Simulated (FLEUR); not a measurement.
# Pd (Palladium): cost and accuracy of the smearing

Wanted: the cheapest choice of the smearing that holds the magnetic results of Pd (Palladium).

Main program and level: FLEUR MaX-R8.1; PBE; all-electron FLAPW, Dirac cores, scalar-relativistic bands.

## Step 1: Starting point

The structure is cubic, space group Fm-3m (No. 225). The conventional cell has a = 3.893 Å, b = 3.893 Å, c = 3.893 Å, α = 90.00°, β = 90.00°, γ = 90.00°. Nearest to Pd lie 12 Pd at 2.75 Å.

## Step 2: Rung 1 (width 0.5 eV), start ferro +

A wide smearing converges easily but acts like a high temperature on the moments; each rung narrows it.

inpgen writes inp.xml from crystal.txt; cutoffs, mixing, functional, smearing and local orbitals are then set in the file. The k list default-1 (kpts.xml, not shown) is a Γ-centred 12×12×12 mesh; where the ranks do not divide the number of points, some are split in two of half the weight.

Input file inp.xml:

```
<?xml version="1.0" encoding="UTF-8" standalone="no"?>
<fleurInput fleurInputVersion="0.39">
   <comment>
      Pd
   </comment>
   <calculationSetup>
      <cutoffs Kmax="3.6" Gmax="10.8" GmaxXC="10.8" numbands="0"/>
      <scfLoop itmax="90" minDistance="0.00002" maxIterBroyd="15" imix="Anderson" alpha="0.05" precondParam="0.0" spinf="2.0" sdNocoIR="T"/>
      <coreElectrons ctail="T" frcor="F" kcrel="0" coretail_lmax="0"/>
      <xcFunctional name="pbe" relativisticCorrections="F"/>
      <magnetism jspins="2"/>
      <soc l_soc="F" theta="0.0" phi="0.0" spav="F"/>
      <expertModes spex="0" secvar="F"/>
      <geometryOptimization l_f="F" forcealpha="1.0" forcemix="BFGS" epsdisp="0.00001" epsforce="0.00001"/>
      <ldaU l_linMix="F" mixParam="0.05" spinf="1.0"/>
   </calculationSetup>
   <cell>
      <bzIntegration valenceElectrons="16.0" mode="hist" fermiSmearingEnergy="0.01837466">
         <kPointListSelection listName="default-1"/>
         <xi:include xmlns:xi="http://www.w3.org/2001/XInclude" href="kpts.xml"> </xi:include>
      </bzIntegration>
      <xi:include xmlns:xi="http://www.w3.org/2001/XInclude" href="sym.xml"> </xi:include>
      <bulkLattice scale="1.0">
         <bravaisMatrix>
            <row-1>    0.0000000000000000     3.6783519015338997     3.6783519015338997</row-1>
            <row-2>    3.6783519015338997     0.0000000000000000     3.6783519015338997</row-2>
            <row-3>    3.6783519015338997     3.6783519015338997     0.0000000000000000</row-3>
         </bravaisMatrix>
      </bulkLattice>
   </cell>
   <atomSpecies>
      <species name="Palladium .600" element="Pd" atomicNumber="46">
         <mtSphere radius="2.54" gridPoints="839" logIncrement="0.015"/>
         <atomicCutoffs lmax="10" lnonsphr="8"/>
         <electronConfig flipSpins="F">
            <coreConfig>(1s1/2) (2s1/2) (2p1/2) (2p3/2) (3s1/2) (3p1/2) (3p3/2) (4s1/2) (3d3/2) (3d5/2)</coreConfig>
            <valenceConfig>(4p1/2) (4p3/2) (5s1/2) (4d3/2) (4d5/2)</valenceConfig>
            <stateOccupation state="(5s1/2)" spinUp="0.5" spinDown="0.5"/>
            <stateOccupation state="(4d3/2)" spinUp="1.8" spinDown="1.8"/>
            <stateOccupation state="(4d5/2)" spinUp="3.0" spinDown="2.4"/>
         </electronConfig>
         <energyParameters s="5" p="5" d="4" f="4"/>
         <lo type="SCLO" l="1" n="4" eDeriv="0"/>
      </species>
   </atomSpecies>
   <atomGroups>
      <atomGroup species="Palladium .600">
         <relPos label="                   1">.0000000000 .0000000000 .0000000000</relPos>
         <force calculate="T" relaxXYZ="TTT"/>
      </atomGroup>
   </atomGroups>
   <output dos="F" band="F" slice="F">
      <bandDOS minEnergy="-.5*Htr" maxEnergy="0.5*Htr" sigma="0.015" storeEVData="T"/>
      <plotting iplot="0" polar="F">
         <plot TwoD="T" vec1="  1.0  0.0  0.0" vec2="  0.0  1.0  0.0" vec3="  0.0  0.0  1.0" zero="  0.0  0.0  0.0" file="plot"/>
      </plotting>
      <moessbauerParams electricFieldGradient="F" isomerShift="F" coreHyperfine="F" valenceHyperfine="F"/>
   </output>
</fleurInput>
```

Input file crystal.txt:

```
Pd
&input film=F cartesian=F /
0.00000000000  1.94650000000  1.94650000000
1.94650000000  0.00000000000  1.94650000000
1.94650000000  1.94650000000  0.00000000000
1.8897261246
1.0 1.0 1.0

1
46 0.00000000000  0.00000000000  0.00000000000 : 0.600

&kpt div1=12 div2=12 div3=12 gamma=T /
```

Run with:

```sh
$ OMP_NUM_THREADS=1 inpgen -f crystal.txt > inpgen.log  # inp.xml is then edited as shown
$ OMP_NUM_THREADS=1 mpirun -n 4 fleur_MPI > fleur.log
```

The log of the run:

```text
Welcome to FLEUR        (www.flapw.de)
      MaX-Release 8.1          (www.max-centre.eu)

 ========== k-point set info ==========
 Selected k-point list: default-1
 k-point list type: mesh
 12 x 12 x 12
 Number of k points: 72

 ------------Calculation Setup---------------------------
 Number of MPI-tasks      :            4
 Number of PE/node        :            4
 Number of OMP-threads    :            1
 k-points in parallel     :            4
 pe's per k-point         :            1
 No of k-point loops      :           18
 Eigenvalue solver        :       lapack
 Number of basis functions:           87
 Approximate size of matrices (H+S) per k-point:         0.000 GB
 --------------------------------------------------------
 Iteration:     1   Distance:      13.27726608 me/bohr^3
 Iteration:     2   Distance:      11.36754131 me/bohr^3
 Iteration:     3   Distance:       5.85602476 me/bohr^3
 Iteration:     4   Distance:       2.65759544 me/bohr^3
 Iteration:     5   Distance:       1.80126087 me/bohr^3
 Iteration:     6   Distance:       0.79132848 me/bohr^3
 Iteration:     7   Distance:       0.73346701 me/bohr^3
 Iteration:     8   Distance:       0.09266653 me/bohr^3
 Iteration:     9   Distance:       0.05398003 me/bohr^3
 Iteration:    10   Distance:       0.01075205 me/bohr^3
 Iteration:    11   Distance:       0.00547011 me/bohr^3
 Iteration:    12   Distance:       0.00089956 me/bohr^3
 Iteration:    13   Distance:       0.00014682 me/bohr^3
 Iteration:    14   Distance:       0.00009592 me/bohr^3
 Iteration:    15   Distance:       0.00000821 me/bohr^3

 ********************************************************************
 Run finished successfully
 Stop message:
   all done
 ********************************************************************

--- out.xml (last complete iteration) ---
<iteration numberForCurrentRun="   15" overallNumber="   15">
         [... left out ...]
         <bandgap value="0.0000003589" units="eV"/>
         <sumValenceSingleParticleEnergies value="-6.1988156176" units="Htr"/>
         <FermiEnergy value="0.3733124844" units="Htr"/>
         <valenceDensity>
            <mtCharges spin="1">
               <mtCharge atomType="1" total="7.5082209" s="0.2056785" p="3.1693170" d="4.1000582" f="0.0246291"/>
            </mtCharges>
            <mtCharges spin="2">
               <mtCharge atomType="1" total="7.5082207" s="0.2056785" p="3.1693170" d="4.1000580" f="0.0246291"/>
            </mtCharges>
            <spinDependentCharge spin="1" total="8.0000001" interstitial="0.4917792" mtSpheres="7.5082209"/>
            <spinDependentCharge spin="2" total="7.9999999" interstitial="0.4917792" mtSpheres="7.5082207"/>
            <totalCharge value="16.0000000000"/>
         </valenceDensity>
         [... left out ...]
         <magneticMomentsInMTSpheres units="muBohr">
            <globalMagMoment atomType="1" vec="0.00000   0.00000   0.00000"/>
            <localMagMoment atomType="1" vec="0.00000   0.00000   0.00000"/>
         </magneticMomentsInMTSpheres>
         [... left out ...]
         <totalEnergy value="    -5047.0370757366" units="Htr">
            <sumOfEigenvalues value="    -3012.7733966142">
               <coreElectrons value="-3006.5745809965"/>
               <valenceElectrons value="-6.1988156176"/>
            </sumOfEigenvalues>
            <densityCoulombPotentialIntegral value="-8095.8274352913"/>
            <densityEffectivePotentialIntegral value="-8283.9217476120"/>
            <chargeDenXCDenIntegral value="-144.2028919958"/>
            <FockExchangeEnergyValence value="0.0000000000"/>
            <FockExchangeEnergyCore value="0.0000000000"/>
         [... left out ...]
            <tkbTimesEntropy value="0.0294734692"/>
            <freeEnergy value="-5047.0665492058"/>
            <extrapolationTo0K value="-5047.0518124712"/>
         </totalEnergy>
         <densityConvergence units="me/bohr^3">
            <chargeDensity spin="1" distance="0.0000042302"/>
            <chargeDensity spin="2" distance="0.0000048089"/>
            <overallChargeDensity distance="0.0000038230"/>
            <spinDensity distance="0.0000082113"/>
         </densityConvergence>
      </iteration>
```

Run time: 5.6 s. Hardware: 4 MPI ranks of AMD EPYC 9R45, shared host; peak memory 0.2 GiB.

This step gave:

```
free energy                                                       : -137337.6773 eV
program's band gap on this mesh (in a metal only a level spacing) : 3.59e-7 eV
final state                                                       : non-magnetic
```

After 15 cycles the seed has died away: no moment is left.

## Step 3: Rung 1 (width 0.5 eV), start antiferro q=(0,1/2,1/2) +-

The second start gives the energy difference between the two end states, the quantity that is followed up the ladder. Its q is in fractions of the primitive cell's reciprocal vectors.

The k list default-1 (kpts.xml, not shown) is a Γ-centred 12×6×12 mesh.

inp.xml: that of step 2 with these lines changed.

```diff
@@ -17,3 +17,3 @@
    <cell>
-      <bzIntegration valenceElectrons="16.0" mode="hist" fermiSmearingEnergy="0.01837466">
+      <bzIntegration valenceElectrons="32.0" mode="hist" fermiSmearingEnergy="0.01837466">
          <kPointListSelection listName="default-1"/>
@@ -25,4 +25,4 @@
             <row-1>    0.0000000000000000     3.6783519015338997     3.6783519015338997</row-1>
-            <row-2>    3.6783519015338997     0.0000000000000000     3.6783519015338997</row-2>
-            <row-3>    3.6783519015338997     3.6783519015338997     0.0000000000000000</row-3>
+            <row-2>    7.3567038030677994     0.0000000000000000     7.3567038030677994</row-2>
+            <row-3>    7.3567038030677994     3.6783519015338997     3.6783519015338997</row-3>
          </bravaisMatrix>
@@ -44,2 +44,15 @@
       </species>
+      <species name="Palladium -.600" element="Pd" atomicNumber="46">
+         <mtSphere radius="2.54" gridPoints="839" logIncrement="0.015"/>
+         <atomicCutoffs lmax="10" lnonsphr="8"/>
+         <electronConfig flipSpins="F">
+            <coreConfig>(1s1/2) (2s1/2) (2p1/2) (2p3/2) (3s1/2) (3p1/2) (3p3/2) (4s1/2) (3d3/2) (3d5/2)</coreConfig>
+            <valenceConfig>(4p1/2) (4p3/2) (5s1/2) (4d3/2) (4d5/2)</valenceConfig>
+            <stateOccupation state="(5s1/2)" spinUp="0.5" spinDown="0.5"/>
+            <stateOccupation state="(4d3/2)" spinUp="1.8" spinDown="1.8"/>
+            <stateOccupation state="(4d5/2)" spinUp="2.4" spinDown="3.0"/>
+         </electronConfig>
+         <energyParameters s="5" p="5" d="4" f="4"/>
+         <lo type="SCLO" l="1" n="4" eDeriv="0"/>
+      </species>
    </atomSpecies>
@@ -48,2 +61,6 @@
          <relPos label="                   1">.0000000000 .0000000000 .0000000000</relPos>
+         <force calculate="T" relaxXYZ="TTT"/>
+      </atomGroup>
+      <atomGroup species="Palladium -.600">
+         <relPos label="                   2">.0000000000 1.000/2.000 .0000000000</relPos>
          <force calculate="T" relaxXYZ="TTT"/>
```

Input file crystal.txt:

```
Pd
&input film=F cartesian=F /
0.00000000000  1.94650000000  1.94650000000
3.89300000000  0.00000000000  3.89300000000
3.89300000000  1.94650000000  1.94650000000
1.8897261246
1.0 1.0 1.0

2
46 0.00000000000  0.00000000000  0.00000000000 : 0.600
46 0.00000000000  0.50000000000  0.00000000000 : -0.600

&kpt div1=12 div2=6 div3=12 gamma=T /
```

The log of the run:

```text
[banner, memory and clock lines left out]
Welcome to FLEUR        (www.flapw.de)
      MaX-Release 8.1          (www.max-centre.eu)

 ========== k-point set info ==========
 Selected k-point list: default-1
 k-point list type: mesh
 0 x 0 x 0
 Number of k points: 244

 [... set-up left out ...]
 Iteration:     1   Distance:      13.26929740 me/bohr^3
 Iteration:     2   Distance:      11.36070660 me/bohr^3
 Iteration:     3   Distance:       6.46668232 me/bohr^3
 Iteration:     4   Distance:       2.61405696 me/bohr^3
 Iteration:     5   Distance:       1.50502380 me/bohr^3
 Iteration:     6   Distance:       0.59494609 me/bohr^3
 Iteration:     7   Distance:       0.66643306 me/bohr^3
 Iteration:     8   Distance:       0.03048335 me/bohr^3
[... lines left out ...]
 Iteration:    12   Distance:       0.00101927 me/bohr^3
 Iteration:    13   Distance:       0.00052114 me/bohr^3
 Iteration:    14   Distance:       0.00005103 me/bohr^3
 Iteration:    15   Distance:       0.00005232 me/bohr^3
 Iteration:    16   Distance:       0.00004558 me/bohr^3
 Iteration:    17   Distance:       0.00001498 me/bohr^3

 ********************************************************************
 Run finished successfully
 Stop message:
   all done
 ********************************************************************

--- out.xml (last complete iteration) ---
<iteration numberForCurrentRun="   17" overallNumber="   17">
         [... left out ...]
         <bandgap value="0.0000000083" units="eV"/>
         <sumValenceSingleParticleEnergies value="-12.3976337394" units="Htr"/>
         <FermiEnergy value="0.3733124087" units="Htr"/>
         [... left out ...]
         <magneticMomentsInMTSpheres units="muBohr">
            <globalMagMoment atomType="1" vec="0.00000   0.00000   0.00000"/>
            <globalMagMoment atomType="2" vec="0.00000   0.00000   0.00000"/>
         </magneticMomentsInMTSpheres>
         [... left out ...]
         <totalEnergy value="   -10094.0741514511" units="Htr">
            <sumOfEigenvalues value="    -6025.5468029334">
               <coreElectrons value="-6013.1491691940"/>
               <valenceElectrons value="-12.3976337394"/>
            </sumOfEigenvalues>
         [... left out ...]
            <freeEnergy value="-10094.1330983906"/>
            <extrapolationTo0K value="-10094.1036249209"/>
         </totalEnergy>
         <densityConvergence units="me/bohr^3">
            <chargeDensity spin="1" distance="0.0000092155"/>
            <chargeDensity spin="2" distance="0.0000092422"/>
            <overallChargeDensity distance="0.0000149754"/>
            <spinDensity distance="0.0000107900"/>
         </densityConvergence>
      </iteration>
```

The job ended after 36 s (4 MPI ranks; peak memory 0.36 GiB).

Numbers from this step:

| Quantity | Value |
| --- | --- |
| free energy | -274675.3546 eV |
| program's band gap on this mesh (in a metal only a level spacing) | 8.30e-9 eV |
| final state | non-magnetic |

This start lies +0.0 meV a seeded atom from the first; its moments have collapsed.

## Step 4: Rung 2 (width 0.25 eV), start ferro +

The k list default-1 (kpts.xml, not shown) is a Γ-centred 12×12×12 mesh.

inp.xml: that of step 3 with these lines changed.

```diff
@@ -17,3 +17,3 @@
    <cell>
-      <bzIntegration valenceElectrons="32.0" mode="hist" fermiSmearingEnergy="0.01837466">
+      <bzIntegration valenceElectrons="16.0" mode="hist" fermiSmearingEnergy="0.00918733">
          <kPointListSelection listName="default-1"/>
@@ -25,4 +25,4 @@
             <row-1>    0.0000000000000000     3.6783519015338997     3.6783519015338997</row-1>
-            <row-2>    7.3567038030677994     0.0000000000000000     7.3567038030677994</row-2>
-            <row-3>    7.3567038030677994     3.6783519015338997     3.6783519015338997</row-3>
+            <row-2>    3.6783519015338997     0.0000000000000000     3.6783519015338997</row-2>
+            <row-3>    3.6783519015338997     3.6783519015338997     0.0000000000000000</row-3>
          </bravaisMatrix>
@@ -44,15 +44,2 @@
       </species>
-      <species name="Palladium -.600" element="Pd" atomicNumber="46">
-         <mtSphere radius="2.54" gridPoints="839" logIncrement="0.015"/>
-         <atomicCutoffs lmax="10" lnonsphr="8"/>
-         <electronConfig flipSpins="F">
-            <coreConfig>(1s1/2) (2s1/2) (2p1/2) (2p3/2) (3s1/2) (3p1/2) (3p3/2) (4s1/2) (3d3/2) (3d5/2)</coreConfig>
-            <valenceConfig>(4p1/2) (4p3/2) (5s1/2) (4d3/2) (4d5/2)</valenceConfig>
-            <stateOccupation state="(5s1/2)" spinUp="0.5" spinDown="0.5"/>
-            <stateOccupation state="(4d3/2)" spinUp="1.8" spinDown="1.8"/>
-            <stateOccupation state="(4d5/2)" spinUp="2.4" spinDown="3.0"/>
-         </electronConfig>
-         <energyParameters s="5" p="5" d="4" f="4"/>
-         <lo type="SCLO" l="1" n="4" eDeriv="0"/>
-      </species>
    </atomSpecies>
@@ -61,6 +48,2 @@
          <relPos label="                   1">.0000000000 .0000000000 .0000000000</relPos>
-         <force calculate="T" relaxXYZ="TTT"/>
-      </atomGroup>
-      <atomGroup species="Palladium -.600">
-         <relPos label="                   2">.0000000000 1.000/2.000 .0000000000</relPos>
          <force calculate="T" relaxXYZ="TTT"/>
```

Input file crystal.txt:

```
Pd
&input film=F cartesian=F /
0.00000000000  1.94650000000  1.94650000000
1.94650000000  0.00000000000  1.94650000000
1.94650000000  1.94650000000  0.00000000000
1.8897261246
1.0 1.0 1.0

1
46 0.00000000000  0.00000000000  0.00000000000 : 0.600

&kpt div1=12 div2=12 div3=12 gamma=T /
```

The log of the run:

```text
[banner, memory and clock lines left out]
Welcome to FLEUR        (www.flapw.de)
      MaX-Release 8.1          (www.max-centre.eu)

 ========== k-point set info ==========
 Selected k-point list: default-1
 k-point list type: mesh
 12 x 12 x 12
 Number of k points: 72

 [... set-up left out ...]
 Iteration:     1   Distance:      13.23911852 me/bohr^3
 Iteration:     2   Distance:      11.34760430 me/bohr^3
 Iteration:     3   Distance:       4.85108939 me/bohr^3
 Iteration:     4   Distance:       2.28213061 me/bohr^3
 Iteration:     5   Distance:       2.07670201 me/bohr^3
[...]
<sumOfEigenvalues value="    -3012.7562136809">
               <coreElectrons value="-3006.5576919278"/>
               <valenceElectrons value="-6.1985217530"/>
            </sumOfEigenvalues>
         [... left out ...]
            <freeEnergy value="-5047.0543050640"/>
            <extrapolationTo0K value="-5047.0495130247"/>
         </totalEnergy>
         <densityConvergence units="me/bohr^3">
            <chargeDensity spin="1" distance="0.0000068698"/>
            <chargeDensity spin="2" distance="0.0000088599"/>
            <overallChargeDensity distance="0.0000123055"/>
            <spinDensity distance="0.0000099978"/>
         </densityConvergence>
      </iteration>
```

The job ended after 6.5 s (4 MPI ranks; peak memory 0.22 GiB; 25 s of CPU time).

This step gave:

* free energy: -137337.3441 eV
* program's band gap on this mesh (in a metal only a level spacing): 0.003802 eV
* final state: non-magnetic

After 18 cycles the seed has died away: no moment is left.

(Part 1 of 3 ends here.)

[Logs and program files are shortened in this print: banners, set-up blocks, solver, clock and traceback lines can be left out without a mark of their own.]

[Logs are printed without paths, hosts, clocks, repeated set-up lines and the standing remarks that a program may print on its own settings, such as how far it seeks lower states.]

[Hosts, paths, dates, database ids (printed as entryN), source tags and the programs' standing remarks are cut or masked in the printed files.]

[Where a cell is said to come from a database of computed structures, the database is the Materials Project.]
